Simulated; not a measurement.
# Structural relaxation of HfO2, the end x = 0 of the monoclinic HfO2-TiO2 line (96 atoms), part 3 of 3

How does HfO2, the end x = 0 of the monoclinic HfO2-TiO2 line (96 atoms) relax, and what do bonds, charges and levels look like afterwards?

Kohn-Sham DFT, PBE, PAW (set soft_2), plane waves.

The cell: 32 Hf and 64 O. The host structure and its lattice constant were typed by rule, without a check against the phase diagram. No spin–orbit coupling is included.

So far. Step 6 (K-mesh 3×3×2): Forces differ from those of the single point at the relaxed geometry by 0.041 meV/Å r.m.s. Step 7 (Coarser k-mesh (Γ alone)): Forces differ from those of the single point at the relaxed geometry by 5.5 meV/Å r.m.s.; the energy by +2.9 meV/atom and the pressure by +0.025 GPa.

### 8. Functional HSE06

HSE06 mixes in a quarter of exact exchange at short range, which counters self-interaction, at a higher cost.

This step: Kohn-Sham DFT, HSE06, PAW (set soft_2), plane waves.

input.yaml reads:

```yaml
crystal:
  lattice:
    - [10.32208, 2.0e-05, -0.0071]
    - [2.0e-05, 10.42375, 2.0e-05]
    - [-1.78893, 1.0e-05, 10.55359]
  atoms:
    [... the 96 atom lines of step 5 ...]
kpoints:
  mp_grid: { grid: [1, 1, 1] }
hamiltonian:
  xc: hse06
scf:
  occupations: { method: fermi_dirac, width: 0.025 }
output:
  forces: true
  stress: true
  populations: true
  dos:
    method: { smearing: { sigma: 0.08 } }
    de: 0.05
    projected: { site_lists: { Hf: [Hf], O: [O] } }
  eigenvalues: true
```

On the command line:

```
> dft run input.yaml --threads 6 --pin off --max-ram 102400MiB --backend cuda --events-out ev --progress --plain --runs-dir out
```

Numbers of over 12 decimals in the logs are rounded to 6 here.

What it wrote:

```text
[...]
Warning: output.stress: scf.convergence.dr2_threshold = 1e-7 eV (the SCF's general default) is looser than the 1.6e-9 eV advised for a printed stress (1e-10 eV for each atom of the cell: 96, of which 16 are counted). What an SCF threshold leaves in a stress goes as its square root, and in the free energy as the threshold itself, and one threshold admits the most on a small cell: [...]
Warning: output.stress: scf.exx.energy_threshold = 1e-6 eV is looser than the 1.6e-7 eV advised for a stress under a hybrid functional (1e-8 eV for each atom of the cell: 96, of which 16 are counted). Every SCF of the exchange loop can meet its threshold on dr2 while the loop round them stops early: [...]
exact exchange: scf.exx.singularity resolves to wigner_seitz, which cuts the screened interaction at the faces of the exchange supercell's Wigner-Seitz cell, so that each pair interacts once, at the shortest of its separations (the periodic images that this leaves out come, [...]
[...]
GPU FFT provider: cuFFT
GPU libraries: cuBLAS 13.8.2, cuFFT 12.4.0, cuSOLVER 12.3.4
Crystal: 96 atoms, lattice volume = 1135.379 Å³
Basis set: ecut = 420 eV, 22161 PW (Γ), exchange–correlation on 144×144×144 points (8 copies of the dense FFT grid, shifted against one another)
Bands: 730, of which v1, the nominal top of the filled ones, is band 608 counted from 1 (607 counted from 0)
Symmetry: 1 space group operations
[...]
k-points: 1
[...]
GPU buffer pool allocated for 373248 grid points (all kernels)
[...]
SCF iter   1: F=—  HF=-539573.564549 eV  |F-HF|=—  |Δ(HF+E_count)|=         —  Δρ=2.92e-3  dr2=4.06e-2  ethr=1.77e-3  ⟨swp⟩=9.0  Hψ=2886  notcnv=0
[...]
SCF iter   4: F=-539573.607246 eV  HF=-539573.607375 eV  |F-HF|=1.29e-4  |Δ(HF+E_count)|=   2.37e-3  Δρ=3.85e-4  dr2=6.62e-4  ethr=3.39e-7  ⟨swp⟩=6.0  Hψ=1612  notcnv=0  defer=4
SCF 1 stopped early in 4 iterations: F = -539573.607246 eV  dr2 = 6.62e-4
[...]
GPU FFT provider: cuFFT
GPU libraries: cuBLAS 13.8.2, cuFFT 12.4.0, cuSOLVER 12.3.4
[...]
GPU buffer pool allocated for 373248 grid points (all kernels)
[...]
Exchange kernel: α = 0.2500, screened, ω = 0.2079 Å⁻¹, Wigner–Seitz truncation, v(0) = 926.7483 eV·Å³, q-mesh 1×1×1, nearest image of the exchange supercell L = 10.32 Å, pair-density grid 54×54×54, without the augmentation charges, whose exchange is taken in its separable form (sized by the pseudopotential files, [...]
Frozen-core exchange: fock
SCF iter   1: F=—  HF=-539580.024570 eV  |F-HF|=—  |Δ(HF+E_count)|=         —  Δρ=1.10e-2  dr2=1.55e0  ethr=5.45e-7  ⟨swp⟩=7.0  Hψ=4561  notcnv=0  reapply=1
[...]
SCF iter   7: F=—  HF=-539578.737127 eV  |F-HF|=—  |Δ(HF+E_count)|=   6.81e-3  Δρ=1.99e-4  dr2=5.25e-4  ethr=1.36e-8  ⟨swp⟩=5.0  Hψ=2598  notcnv=0
SCF iter   8: F=-539578.736953 eV  HF=-539578.736958 eV  |F-HF|=5.21e-6  |Δ(HF+E_count)|=   1.69e-4  Δρ=2.69e-5  dr2=1.67e-5  ethr=1.36e-8  ⟨swp⟩=4.0  Hψ=1692  notcnv=0
SCF 2 stopped early in 8 iterations: F = -539578.736953 eV  dr2 = 1.67e-5
  Residual-converged pass: ⟨swp⟩=4.0  Hψ=2059  notcnv=0  max |occ|·‖R‖ = 6.3e-6 eV (tolerance 6.7e-6 eV)  dr2=1.65e-5  dr2_onsite=7.56e-7  max |Δocc| = 0.0e0
[...]
hybrid outer 1: dexx = +6.207e-1 eV, tail = 1.64e-2 eV
GPU FFT provider: cuFFT
GPU libraries: cuBLAS 13.8.2, cuFFT 12.4.0, cuSOLVER 12.3.4
GPU buffer pool allocated for 373248 grid points (all kernels)
[...]
Frozen-core exchange: fock
SCF iter   1: F=—  HF=-539578.706183 eV  |F-HF|=—  |Δ(HF+E_count)|=         —  Δρ=1.35e-4  dr2=1.20e-4  ethr=6.73e-6  ⟨swp⟩=10.0  Hψ=1484  notcnv=0
[...]
SCF iter   8: F=—  HF=-539578.706330 eV  |F-HF|=—  |Δ(HF+E_count)|=   1.38e-7  Δρ=1.30e-6  dr2=1.52e-8  ethr=8.29e-12 (applied; sched 1.00e-12)  ⟨swp⟩=9.0  Hψ=1565  notcnv=0
SCF iter   9: F=-539578.706330 eV  HF=-539578.706330 eV  |F-HF|=9.31e-10  |Δ(HF+E_count)|=   4.07e-9  Δρ=3.78e-7  dr2=1.49e-9  ethr=1.50e-11 (applied; sched 1.00e-12)  ⟨swp⟩=2.0  Hψ=1342  notcnv=0
SCF 3 converged in 9 iterations: F = -539578.706330 eV  dr2 = 1.49e-9
[...]
hybrid outer 2: dexx = +6.759e-5 eV, tail = 1.60e-6 eV, Δε = 8.16e-3 eV (about 2.04e-4 eV left of the loop's levels), ΔF = 2.42e-3 eV/Å (tail 8.63e-4)
GPU FFT provider: cuFFT
GPU libraries: cuBLAS 13.8.2, cuFFT 12.4.0, cuSOLVER 12.3.4
GPU buffer pool allocated for 373248 grid points (all kernels)
[...]
Frozen-core exchange: fock
SCF iter   1: F=—  HF=-539578.706321 eV  |F-HF|=—  |Δ(HF+E_count)|=         —  Δρ=3.87e-6  dr2=1.41e-7  ethr=6.56e-10  ⟨swp⟩=20.0  Hψ=2865  notcnv=0  reapply=1
[...]
SCF iter   2: F=-539578.706321 eV  HF=-539578.706321 eV  |F-HF|=1.63e-9  |Δ(HF+E_count)|=   4.26e-8  Δρ=1.07e-6  dr2=8.00e-9  ethr=2.02e-11 (applied; sched 1.10e-11)  ⟨swp⟩=4.0  Hψ=1803  notcnv=0
SCF 4 converged in 2 iterations: F = -539578.706321 eV  dr2 = 8.00e-9
[...]
hybrid SCF converged: 3 outer / 19 inner (+4 warm-up), last move |dexx| = 3.76e-8 eV, tail = 2.10e-8 eV
Stability not checked: this state was not tested for a lower state beside it, because the functional holds exact exchange (a hybrid, or Hartree-Fock), whose exchange loop this test does not read (fock_operator; see scf.lower_state_search)
Free energy (F): -539578.706321 eV
Frozen-core exchange: fock
[...]
Internal energy: -539578.706321 eV  (E = F + TS)
E sigma→0 (E₀):  -539578.706321 eV
Fermi energy:    15.447734 eV
[...]
Σ components = -539578.706321   (vs F -539578.706321, Δ=1.16e-10)
--- Forces (eV/Å), atoms counted from 1 ---
  atom   1  Hf    -0.15587681    -0.00112584    -0.10974922
  atom   2  Hf     0.15571626    -0.00341825     0.11065192
  atom   3  Hf     0.15569734     0.00365948     0.11273063
  atom   4  Hf    -0.15528827     0.00221774    -0.11193990
[...]
atom  96  O      0.12315519     0.00293988    -0.00580130
  max |Σ_I F_I| component: 9.28e-6 eV/Å
--- Stress (GPa, compression-positive) ---
       -5.516831      -0.000642      -0.312676
       -0.000642      -5.493675      -0.000006
       -0.312676      -0.000006      -5.426425
  P = ⅓ Tr σ = -5.4790 GPa (-54.790 kbar)
--- Band table (eV) ---
[...]
--- Löwdin populations: 96 sites ---
  site symbol       q [e]
     0     Hf     24.4175
     1     Hf     24.4174
     2     Hf     24.4175
[...]
95      O      6.7594
  spilling = 0.002836 (of n_electrons = 1216.000000)
```

Elapsed: 57 s, on 1 × NVIDIA H100 80GB HBM3 with 6 threads of AMD EPYC 7R13 (Zen 3), shared host; peak memory 5.4 GiB; 4 min of CPU time.

That memory is the host's; the program planned up to 5.9 GiB on the GPU.

The program notes that the exchange threshold is loose for the stress and the SCF threshold is loose for the stress.

Geometry and reference: those of the coarser k-mesh.

Forces differ from the reference by 84 meV/Å r.m.s.; the pressure by -5.5 GPa and the gap by +1.6 eV. It took 8.8 times the reference's time.

Numbers from this run:

- free energy: -539578.7063 eV
- free energy per atom: -5620.6115 eV/atom
- SCF cycles: 23
- pressure: -5.479 GPa
- r.m.s. force component: 0.08635 eV/Å
- longest force: 0.1926 eV/Å
- Fermi energy: 15.45 eV
- gap (highest filled to lowest empty level): 5.634 eV
- spilling of the projection: 0.002836

Length of the force by element and coordination:

| element | coordination | atoms | mean length of the force (eV/Å) | spread | least | most |
| --- | --- | --- | --- | --- | --- | --- |
| Hf | all | 32 | 0.191 | 7.0e-4 | 0.190 | 0.193 |
| O | all | 64 | 0.124 | 5.0e-4 | 0.122 | 0.125 |
| O | 3 | 32 | 0.124 | 5.0e-4 | 0.123 | 0.125 |
| O | 4 | 32 | 0.123 | 4.0e-4 | 0.122 | 0.124 |

Löwdin charges by element and coordination (they lack the spilled electrons, 0.036 e an atom on average):

| element | coordination | atoms | mean charge (e) | spread | least | most |
| --- | --- | --- | --- | --- | --- | --- |
| Hf | all | 32 | 1.58 | 0 | 1.58 | 1.58 |
| O | all | 64 | -0.737 | 0.022 | -0.759 | -0.715 |
| O | 3 | 32 | -0.715 | 0 | -0.715 | -0.715 |
| O | 4 | 32 | -0.759 | 0 | -0.759 | -0.759 |

Density of states as counts of states in windows of 1 eV (from the Fermi level), total and the larger projections:

| from (eV) | to (eV) | total | O p | Hf d | Hf f |
| --- | --- | --- | --- | --- | --- |
| -18 | -17 | 0.0 | 0.0 | 0.0 | 0.0 |
| -17 | -16 | 0.8 | 0.0 | 0.0 | 0.8 |
| -16 | -15 | 447.3 | 0.9 | 0.2 | 445.1 |
| -15 | -9 | 0.0 | 0.0 | 0.0 | 0.0 |
| -9 | -8 | 12.4 | 8.7 | 2.5 | 0.0 |
| -8 | -7 | 70.3 | 50.7 | 15.8 | 0.1 |
| -7 | -6 | 65.0 | 49.0 | 12.4 | 0.1 |
| -6 | -5 | 73.5 | 61.4 | 8.6 | 0.2 |
| -5 | -4 | 85.2 | 74.7 | 7.6 | 0.2 |
| -4 | -3 | 73.5 | 68.6 | 3.2 | 0.2 |
| -3 | -2 | 4.1 | 4.0 | 0.0 | 0.0 |
| -2 | 2 | 0.0 | 0.0 | 0.0 | 0.0 |
| 2 | 3 | 2.1 | 0.2 | 1.8 | 0.0 |
| 3 | 4 | 43.0 | 4.2 | 36.2 | 0.0 |
| 4 | 5 | 62.6 | 6.6 | 50.2 | 0.0 |

Between -26 and -18 eV lie 128 more states.

The stored curve holds about 960 of the 1216 electrons; the rest, give or take the few that broadening carries across the Fermi level, lie in deeper levels below its range.

The levels nearest the highest filled one (over half full), pooled over k-points and spins:

| level less the highest filled one (eV) | occupation |
| --- | --- |
| -0.496 | 2 |
| -0.486 | 2 |
| -0.486 | 2 |
| -0.234 | 2 |
| -0.0879 | 2 |
| 0 | 2 |
| 5.63 | 0 |
| 5.95 | 0 |
| 5.95 | 0 |
| 6.10 | 0 |
| 6.10 | 0 |
| 6.15 | 0 |

### 9. Functional r2SCAN (500 eV)

The meta-GGA r2SCAN uses the kinetic energy density as well as the density and its gradient. Besides, the cutoff goes from 420 to 500 eV.

This step: Kohn-Sham DFT, r2SCAN, PAW (set soft_2), plane waves.

Changes to input.yaml since step 8:

```diff
@@ -8,5 +8,5 @@
 kpoints:
-  mp_grid: { grid: [1, 1, 1] }
+  mp_grid: { grid: [2, 2, 2] }
 hamiltonian:
-  xc: hse06
+  xc: r2scan
 scf:
```

What it wrote:

```text
[...]
GPU FFT provider: cuFFT
GPU libraries: cuBLAS 13.8.2, cuFFT 12.4.0, cuSOLVER 12.3.4
Crystal: 96 atoms, lattice volume = 1135.379 Å³
Basis set: ecut = 500 eV, 28827 PW (Γ), exchange–correlation on 320×320×320 points (64 copies of the dense FFT grid, shifted against one another)
Bands: 730, of which v1, the nominal top of the filled ones, is band 608 counted from 1 (607 counted from 0)
Symmetry: 1 space group operations
[...]
k-points: 8
[...]
GPU buffer pool allocated for 512000 grid points (all kernels)
GPU transforms: local potential: pruned to the plane-wave sphere, on 75×80×80; band sums: pruned to the plane-wave sphere, on 80×80×80
[...]
SCF iter   1: F=—  HF=-540043.954419 eV  |F-HF|=—  |Δ(HF+E_count)|=         —  Δρ=1.05e-2  dr2=1.01e0  dr2_τ=6.38e0  ethr=1.77e-3  ⟨swp⟩=6.0  Hψ=17807  notcnv=0  defer=667
[...]
SCF iter   8: F=—  HF=-540045.424404 eV  |F-HF|=—  |Δ(HF+E_count)|=   8.28e-7  Δρ=8.26e-6  dr2=7.05e-7  dr2_τ=5.34e-8  ethr=2.62e-10  ⟨swp⟩=2.0  Hψ=9786  notcnv=0  defer=918
SCF iter   9: F=-540045.424404 eV  HF=-540045.424404 eV  |F-HF|=2.57e-8  |Δ(HF+E_count)|=   5.19e-8  Δρ=1.39e-6  dr2=2.66e-8  dr2_τ=3.51e-9  ethr=8.22e-12  ⟨swp⟩=8.9  Hψ=26403  notcnv=0
SCF 1 converged in 9 iterations: F = -540045.424404 eV  dr2 = 2.66e-8
[...]
SCF converged after 9 iterations
Free energy (F): -540045.424404 eV
[...]
Internal energy: -540045.424404 eV  (E = F + TS)
E sigma→0 (E₀):  -540045.424404 eV
Fermi energy:    15.584220 eV
[...]
Σ components = -540045.424404   (vs F -540045.424404, Δ=0.00e0)
--- Forces (eV/Å), atoms counted from 1 ---
  atom   1  Hf    -0.07870845    -0.00100176    -0.04670582
  atom   2  Hf     0.07855560    -0.00324382     0.04761408
  atom   3  Hf     0.07853211     0.00350709     0.04966188
  atom   4  Hf    -0.07815074     0.00208173    -0.04888824
[...]
atom  96  O      0.06469272     0.00433717    -0.01648156
  max |Σ_I F_I| component: 1.25e-4 eV/Å
--- Stress (GPa, compression-positive) ---
       -5.571883      -0.000635      -0.130633
       -0.000635      -5.558974      -0.000010
       -0.130640      -0.000010      -5.388225
  P = ⅓ Tr σ = -5.5064 GPa (-55.064 kbar)
--- Band table (eV; the first three rows and the last of 8) ---
[...]
--- Löwdin populations: 96 sites ---
  site symbol       q [e]
     0     Hf     24.4733
     1     Hf     24.4732
     2     Hf     24.4733
[...]
95      O      6.7369
  spilling = 0.002631 (of n_electrons = 1216.000000)
```

Elapsed: 15 s, on 1 × NVIDIA H100 80GB HBM3 with 6 threads; peak memory 3.7 GiB; 25 s of CPU time.

That memory is the host's.

Geometry and reference: those of the single point at the relaxed geometry.

Forces differ from those of the single point at the relaxed geometry by 42 meV/Å r.m.s.; the pressure by -5.5 GPa and the gap by +0.50 eV.

### 10. Cost against change

Differences are against the single point at the relaxed geometry (Kohn-Sham DFT, PBE, PAW (set soft_2), plane waves), whose r.m.s. force component is 7.0e-4 eV/Å. Energies are set beside the reference only for runs with its functional, potentials and electron count. Times are for 1 × NVIDIA H100 80GB HBM3 with 6 threads of AMD EPYC 7R13 (Zen 3), shared host. The reference's time includes grids, which some other runs skip.

| run | Δ force, r.m.s. (meV/Å) | Δ energy (meV/atom) | Δ pressure (GPa) | Δ gap (eV) | cycles | time | host memory (GiB) |
| --- | --- | --- | --- | --- | --- | --- | --- |
| reference | - | - | - | - | 9 | 23 s | 3.1 |
| k-mesh 3×3×2 | 0.041 | -0.0212 | -6.0e-4 | 0 | 9 | 24 s | 3.1 |
| coarser k-mesh (Γ alone) | 5.54 | 2.93 | 0.0253 | -0.0025 | 9 | 6.5 s | 1.2 |
| functional r2SCAN (500 eV) | 42.1 | - | -5.52 | 0.500 | 9 | 15 s | 3.7 |

### 11. What came out

```json
{
 "energy change in the relaxation": "-12.27 meV/atom",
 "r.m.s. displacement": "0.042 Å",
 "largest displacement": "0.083 Å",
 "free energy per atom": "-5620.5600 eV/atom",
 "density": "9.851 g/cm³",
 "pressure": "0.01229 GPa",
 "r.m.s. force component": "0.0007 eV/Å",
 "gap (highest filled to lowest empty level)": "4.04 eV",
 "wall time of the 7 DFT runs": "3.5 min"
}
```

What this shows: Relaxation lowers the energy by 12.3 meV/atom and moves atoms by 0.042 Å r.m.s.; the r.m.s. force component goes from 0.41 to 7.0e-4 eV/Å. Displacements are taken in the final cell, so they leave out its strain. By the final cutoffs no bond was broken or made. The cell grew by 1.4 % in volume. From the first step to the last the energy fell by 1.178 eV, across changes of basis, and the largest move was 0.08 Å (O65). Judged within 0.08 Å, the space group went from P1 to P2_1/c. The O-Hf bonds go from 2.153 Å (spread 0.080) to 2.163 Å (spread 0.079). Counting bonds as in the table, all Hf atoms have 7 and 50 % of O atoms have 3 and as many 4 bonded neighbours. Between filled and empty levels lie 4.04 eV (on the run's k-points); a semilocal functional tends to put such gaps too low.

The change to functional r2SCAN (500 eV) moves the forces by 42 meV/Å r.m.s.

[Logs are printed without paths, hosts, clocks, repeated set-up lines and the standing remarks that a program may print on its own settings, such as how far it seeks lower states.]

[Hosts, paths, dates, database ids (printed as entryN), source tags and the programs' standing remarks are cut or masked in the printed files.]
